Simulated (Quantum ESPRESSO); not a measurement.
# LuInN2 (invented, started as alpha-NaFeO2): band edges, effective masses and transport

Wanted: the gap, valleys, effective masses and constant-relaxation-time transport of LuInN2 (invented, started as alpha-NaFeO2).

Method: DFT PBE, scalar-relativistic, plane waves, SSSP efficiency pseudopotentials, in Quantum ESPRESSO 7.5.

### 1. The starting structure

It takes space group R-3m (No. 166, trigonal). The conventional cell has a = 3.239 Å, b = 3.239 Å, c = 15.866 Å, α = 90.00°, β = 90.00°, γ = 120.00°. Nearest to In lie 6 N at 2.29 Å. Lu has 6 N at 2.29 Å nearest. Nearest to N lie 3 Lu at 2.29 Å and 3 In at 2.29 Å. Farther neighbours and most contacts between anions are not listed.

### 2. A first look on a coarse mesh

A coarse mesh with broad smearing shows cheaply whether there is a gap and how far the cell is from rest. The later settings follow from it.

File probe.in:

```
 &control
    calculation='scf',
    prefix='x',
    outdir='./tmp',
    pseudo_dir='./pseudo',
    tprnfor=.true.,
    tstress=.true.,
    verbosity='high',
 /
 &system
    ibrav=0,
    nat=4,
    ntyp=3,
    ecutwfc=60.0,
    ecutrho=480.0,
    occupations='smearing',
    smearing='gaussian',
    degauss=0.01,
 /
 &electrons
    conv_thr=1.0d-07,
    mixing_beta=0.7,
    electron_maxstep=100,
 /
ATOMIC_SPECIES
 In    114.8180  In.upf
 Lu    174.9668  Lu.upf
 N      14.0070  N.upf
CELL_PARAMETERS angstrom
     1.619274876    0.934888786    5.288528000
    -1.619274876    0.934888786    5.288528000
     0.000000000   -1.869777571    5.288528000
ATOMIC_POSITIONS crystal
 In     0.000000000   0.000000000   0.000000000
 Lu     0.500000000   0.500000000   0.500000000
 N      0.250000000   0.250000000   0.250000000
 N      0.750000000   0.750000000   0.750000000
K_POINTS automatic
 6 6 6 0 0 0
```

Started as:

```console
> OMP_NUM_THREADS=1 mpirun -n 4 pw.x -nk 4 -in probe.in > probe.out
```

What it wrote:

```text
Program PWSCF v.7.5

     This program is part of the open-source Quantum ESPRESSO suite
     for quantum simulation of materials; please cite
         "P. Giannozzi et al., J. Phys.:Condens. Matter 21 395502 (2009);
         "P. Giannozzi et al., J. Phys.:Condens. Matter 29 465901 (2017);
         "P. Giannozzi et al., J. Chem. Phys. 152 154105 (2020);
     in publications or presentations arising from this work. More details at

     file In.upf: wavefunction(s)  5S renormalized
     file Lu.upf: wavefunction(s)  6S 0P 5D 0D 0F renormalized
     Message from routine setup:
     using ibrav=0 with symmetry is DISCOURAGED, use correct ibrav instead

     G-vector sticks info
     --------------------
     sticks:   dense  smooth     PW     G-vecs:    dense   smooth      PW
     Sum        2367    1193    377                57537    20281    3687

     Using Slab Decomposition

     bravais-lattice index     =            0
     lattice parameter (alat)  =      10.6001  a.u.
     unit-cell volume          =     324.1628 (a.u.)^3
     number of atoms/cell      =            4
     number of atomic types    =            3
     number of electrons       =        48.00
     number of Kohn-Sham states=           29
     kinetic-energy cutoff     =      60.0000  Ry
     charge density cutoff     =     480.0000  Ry
     scf convergence threshold =      1.0E-07
     mixing beta               =       0.7000
     number of iterations used =            8  plain     mixing
     Exchange-correlation= PBE
                           (   1   4   3   4   0   0   0)

     celldm(1)=  10.600100  celldm(2)=   0.000000  celldm(3)=   0.000000
     celldm(4)=   0.000000  celldm(5)=   0.000000  celldm(6)=   0.000000

     crystal axes: (cart. coord. in units of alat)
               a(1) = (   0.288675   0.166667   0.942809 )
               a(2) = (  -0.288675   0.166667   0.942809 )
               a(3) = (   0.000000  -0.333333   0.942809 )

     reciprocal axes: (cart. coord. in units 2 pi/alat)
               b(1) = (  1.732050  1.000000  0.353553 )
               b(2) = ( -1.732050  1.000000  0.353553 )
               b(3) = ( -0.000000 -1.999999  0.353553 )

     PseudoPot. # 1 for In read from file:
     ./pseudo/In.upf
     Pseudo is Ultrasoft + core correction, Zval = 13.0
     Using radial grid of 1241 points,  6 beta functions with:
                l(1) =   0
                l(2) =   0
                l(3) =   1
                l(4) =   1
                l(5) =   2
                l(6) =   2
     Q(r) pseudized with 0 coefficients

     PseudoPot. # 2 for Lu read from file:
     ./pseudo/Lu.upf
     Pseudo is Projector augmented-wave + core cor, Zval = 25.0
     Shape of augmentation charge: BESSEL
     Using radial grid of 1118 points,  8 beta functions with:
                l(1) =   0
                l(2) =   0
                l(3) =   1
                l(4) =   1
                l(5) =   2
                l(6) =   2
                l(7) =   3
                l(8) =   3
     Q(r) pseudized with 0 coefficients

     PseudoPot. # 3 for N  read from file:
     ./pseudo/N.upf
     Pseudo is Ultrasoft + core correction, Zval =  5.0
     Using radial grid of 1085 points,  4 beta functions with:
                l(1) =   0
                l(2) =   0
                l(3) =   1
                l(4) =   1
     Q(r) pseudized with 0 coefficients

     atomic species   valence    mass     pseudopotential
     In               13.00   114.81800     In( 1.00)
     Lu               25.00   174.96680     Lu( 1.00)
     N                 5.00    14.00700     N ( 1.00)

     12 Sym. Ops., with inversion, found

                                    s                        frac. trans.

      isym =  1     identity

 cryst.   s( 1) = (     1          0          0      )
                  (     0          1          0      )
                  (     0          0          1      )

 cart.    s( 1) = (  1.0000000 -0.0000000  0.0000000 )
                  ( -0.0000000  1.0000000 -0.0000000 )
                  (  0.0000000  0.0000000  1.0000000 )

      isym =  2     180 deg rotation - cart. axis [1,0,0]

 cryst.   s( 2) = (     0         -1          0      )
                  (    -1          0          0      )
                  (     0          0         -1      )

 cart.    s( 2) = (  1.0000000  0.0000000 -0.0000000 )
                  ( -0.0000000 -1.0000000  0.0000000 )
                  (  0.0000000 -0.0000000 -1.0000000 )

      isym =  3     120 deg rotation - cryst. axis [0,0,1]

 cryst.   s( 3) = (     0          1          0      )
                  (     0          0          1      )
                  (     1          0          0      )

 cart.    s( 3) = ( -0.5000000 -0.8660254  0.0000000 )
                  (  0.8660254 -0.5000000  0.0000000 )
                  (  0.0000000 -0.0000000  1.0000000 )

      isym =  4     120 deg rotation - cryst. axis [0,0,-1]

 cryst.   s( 4) = (     0          0          1      )
                  (     1          0          0      )
                  (     0          1          0      )

 cart.    s( 4) = ( -0.5000000  0.8660254 -0.0000000 )
                  ( -0.8660254 -0.5000000  0.0000000 )
                  ( -0.0000000  0.0000000  1.0000000 )

      isym =  5     180 deg rotation - cryst. axis [0,1,0]

 cryst.   s( 5) = (    -1          0          0      )
[...]
cart.    s( 5) = ( -0.5000000 -0.8660254  0.0000000 )
[...]
isym =  6     180 deg rotation - cryst. axis [1,1,0]

 cryst.   s( 6) = (     0          0         -1      )
[...]
cart.    s( 6) = ( -0.5000000  0.8660254 -0.0000000 )
[...]
isym =  7     inversion

 cryst.   s( 7) = (    -1          0          0      )
[...]
cart.    s( 7) = ( -1.0000000  0.0000000 -0.0000000 )
[...]
isym =  8     inv. 180 deg rotation - cart. axis [1,0,0]

 cryst.   s( 8) = (     0          1          0      )
[...]
cart.    s( 8) = ( -1.0000000 -0.0000000  0.0000000 )
[...]
isym =  9     inv. 120 deg rotation - cryst. axis [0,0,1]

 cryst.   s( 9) = (     0         -1          0      )
[...]
cart.    s( 9) = (  0.5000000  0.8660254 -0.0000000 )
[...]
isym = 10     inv. 120 deg rotation - cryst. axis [0,0,-1]

 cryst.   s(10) = (     0          0         -1      )
[...]
cart.    s(10) = (  0.5000000 -0.8660254  0.0000000 )
[...]
k = 1.1547 0.3333-0.2357 (  2528 PWs)   bands (ev):

[...]
k = 1.1547-0.0000-0.1768 (  2536 PWs)   bands (ev):

[...]
occupation numbers
[...]
k = 0.8660 0.5000-0.1768 (  2529 PWs)   bands (ev):

[...]
occupation numbers
[...]
k =-0.0000-0.0000 0.3536 (  2550 PWs)   bands (ev):

[...]
occupation numbers
[...]
k =-0.0000 1.6667 0.0589 (  2566 PWs)   bands (ev):

[...]
occupation numbers
[...]
k =-0.0000 1.3333 0.1179 (  2531 PWs)   bands (ev):

[...]
19.2258  20.6971  22.3944  23.8021  23.9553

     occupation numbers
[...]
0.0000   0.0000   0.0000   0.0000   0.0000

          k = 1.4434 0.8333-0.2357 (  2563 PWs)   bands (ev):

[...]
20.3105  20.6306  21.6683  22.3599  22.7650

     occupation numbers
[...]
0.0000   0.0000   0.0000   0.0000   0.0000

          k = 1.4434 0.5000-0.1768 (  2558 PWs)   bands (ev):

[...]
20.0409  20.7976  21.5115  23.2930  24.0420

     occupation numbers
[...]
1.0000   1.0000   1.0000   1.0000   1.0000   1.0000   1.0000   1.0000
     1.0000   1.0000   1.0000   1.0000   1.0000   1.0000   1.0000   1.0000
     0.0000   0.0000   0.0000   0.0000   0.0000

          k = 0.0000 0.0000-0.5303 (  2574 PWs)   bands (ev):

   -37.6910  -8.7645  -8.1263  -8.1263   2.3183   2.5936   2.8724   2.8724
     3.0174   3.1363   3.1363  11.8826  12.9696  13.4976  13.4976  13.6168
    13.7249  13.7249  13.7956  14.2466  14.4573  14.4573  16.8368  16.8368
    19.9823  21.1991  21.5702  21.5702  22.5850

     occupation numbers
     1.0000   1.0000   1.0000   1.0000   1.0000   1.0000   1.0000   1.0000
     1.0000   1.0000   1.0000   1.0000   1.0000   1.0000   1.0000   1.0000
     1.0000   1.0000   1.0000   1.0000   1.0000   1.0000   1.0000   1.0000
     0.0000   0.0000   0.0000   0.0000   0.0000

     the Fermi energy is    17.8045 ev

!    total energy              =   -1265.57102418 Ry
     estimated scf accuracy    <       0.00000006 Ry
     smearing contrib. (-TS)   =      -0.00000000 Ry
     internal energy E=F+TS    =   -1265.57102418 Ry

     The total energy is F=E-TS. E is the sum of the following terms:
     one-electron contribution =    -412.53515105 Ry
     hartree contribution      =     211.41272853 Ry
     xc contribution           =    -100.62202848 Ry
     ewald contribution        =    -471.34164040 Ry
     one-center paw contrib.   =    -492.48493278 Ry
      -> PAW hartree energy AE =       0.00000000 Ry
      -> PAW hartree energy PS =       0.00000000 Ry
      -> PAW xc energy AE      =       0.00000000 Ry
      -> PAW xc energy PS      =       0.00000000 Ry
      -> total E_H with PAW    =     211.41272853 Ry
      -> total E_XC with PAW   =    -100.62202848 Ry

     convergence has been achieved in   9 iterations

     Forces acting on atoms (cartesian axes, Ry/au):

     atom    1 type  1   force =    -0.00000000   -0.00000000    0.00000000
     atom    2 type  2   force =    -0.00000000   -0.00000000   -0.00000000
     atom    3 type  3   force =     0.00000000   -0.00000000   -0.00739426
     atom    4 type  3   force =     0.00000000   -0.00000000    0.00739426
     The non-local contrib.  to forces
     atom    1 type  1   force =     0.00000000   -0.00000000    0.00000000
     atom    2 type  2   force =     0.00000000    0.00000000    0.00000000
     atom    3 type  3   force =     0.00000000   -0.00000000    0.17972738
     atom    4 type  3   force =     0.00000000   -0.00000000   -0.17972738
     The ionic contribution  to forces
     atom    1 type  1   force =     0.00000000   -0.00000000   -0.00000000
     atom    2 type  2   force =     0.00000000   -0.00000000    0.00000000
     atom    3 type  3   force =     0.00000000    0.00000000    8.60037084
     atom    4 type  3   force =     0.00000000   -0.00000000   -8.60037084
     The local contribution  to forces
     atom    1 type  1   force =    -0.00000000   -0.00000000   -0.00000000
     atom    2 type  2   force =    -0.00000000    0.00000000    0.00000000
     atom    3 type  3   force =     0.00000000    0.00000000   -8.78559449
     atom    4 type  3   force =    -0.00000000   -0.00000000    8.78559449
     The core correction contribution to forces
[...]
The Hubbard contrib.    to forces
     atom    1 type  1   force =     0.00000000    0.00000000    0.00000000
     atom    2 type  2   force =     0.00000000    0.00000000    0.00000000
     atom    3 type  3   force =     0.00000000    0.00000000    0.00000000
     atom    4 type  3   force =     0.00000000    0.00000000    0.00000000
     The SCF correction term to forces
     atom    1 type  1   force =     0.00000000    0.00000000    0.00000000
     atom    2 type  2   force =     0.00000000    0.00000000   -0.00000000
     atom    3 type  3   force =    -0.00000000   -0.00000000   -0.00024593
     atom    4 type  3   force =     0.00000000    0.00000000    0.00024593

     Total force =     0.010457     Total SCF correction =     0.000348

     Computing stress (Cartesian axis) and pressure

          total   stress  (Ry/bohr**3)                   (kbar)     P=      218.62
   0.00170874   0.00000000   0.00000000          251.36        0.00        0.00
  -0.00000000   0.00170874  -0.00000000           -0.00      251.36       -0.00
   0.00000000  -0.00000000   0.00104099            0.00       -0.00      153.13

     kinetic stress (kbar)  23959.11      0.00      0.00
                                0.00  23959.11     -0.00
                               -0.00     -0.00  23868.19

     local   stress (kbar)  -3829.31     -0.00     -0.00
                               -0.00  -3829.31     -0.00
                               -0.00     -0.00  33502.82

     nonloc. stress (kbar)  18046.42      0.00      0.00
                               -0.00  18046.42     -0.00
                               -0.00     -0.00  18038.66

     hartree stress (kbar)  37862.59     -0.00     -0.00
                               -0.00  37862.59      0.00
                               -0.00      0.00  20213.92

     exc-cor stress (kbar)   2579.22      0.00      0.00
                                0.00   2579.22      0.00
                                0.00      0.00   2578.79

     corecor stress (kbar) -13628.97      0.00      0.00
                                0.00 -13628.97     -0.00
                                0.00     -0.00 -13629.80

     ewald   stress (kbar) -64737.69     -0.00      0.00
                               -0.00 -64737.69      0.00
                                0.00      0.00 -84419.44

     hubbard stress (kbar)      0.00      0.00      0.00
                                0.00      0.00      0.00
                                0.00      0.00      0.00

     DFT-D   stress (kbar)      0.00      0.00      0.00
[...]
XDM     stress (kbar)      0.00      0.00      0.00
[...]
dft-nl  stress (kbar)      0.00      0.00      0.00
                                0.00      0.00      0.00
                                0.00      0.00      0.00

     TS-vdW  stress (kbar)      0.00      0.00      0.00
                                0.00      0.00      0.00
                                0.00      0.00      0.00

     MDB     stress (kbar)      0.00      0.00      0.00
                                0.00      0.00      0.00
                                0.00      0.00      0.00

     3D-RISM stress (kbar)      0.00      0.00      0.00
                                0.00      0.00      0.00
                                0.00      0.00      0.00

     Writing all to output data dir ./tmp/x.save/ :
     XML data file, charge density, pseudopotentials, collected wavefunctions

   JOB DONE.
```

Wall time 24 s (4 MPI ranks of Intel Xeon 6975P-C (Granite Rapids), shared host); peak memory 0.24 GiB; 96 s of CPU time.

This step gave:

| Item | Value |
| --- | --- |
| free energy | -17218.9710 eV |
| energy per atom | -4304.7427 eV |
| volume per atom | 12.01 Å³ |
| pressure | 21.86 GPa |
| gap on the ground-state mesh | 1.820 eV |

Force by atom:

| atom | x (eV/Å) | y (eV/Å) | z (eV/Å) | size |
| --- | --- | --- | --- | --- |
| In1 | 0.000 | 0.000 | 0.000 | 0.000 |
| Lu2 | 0.000 | 0.000 | 0.000 | 0.000 |
| N3 | 0.000 | 0.000 | -0.190 | 0.190 |
| N4 | 0.000 | 0.000 | 0.190 | 0.190 |

The cell starts compressed (21.9 GPa), and the mesh shows a gap of 1.82 eV.

(Continued in part 2 of 8.)

[Launcher and loader lines and one remark on files are left out of these logs.]

[Logs are printed without paths, hosts, clocks, repeated set-up lines and the standing remarks that a program may print on its own settings, such as how far it seeks lower states.]

[Hosts, paths, dates, database ids (printed as entryN), source tags and the programs' standing remarks are cut or masked in the printed files.]
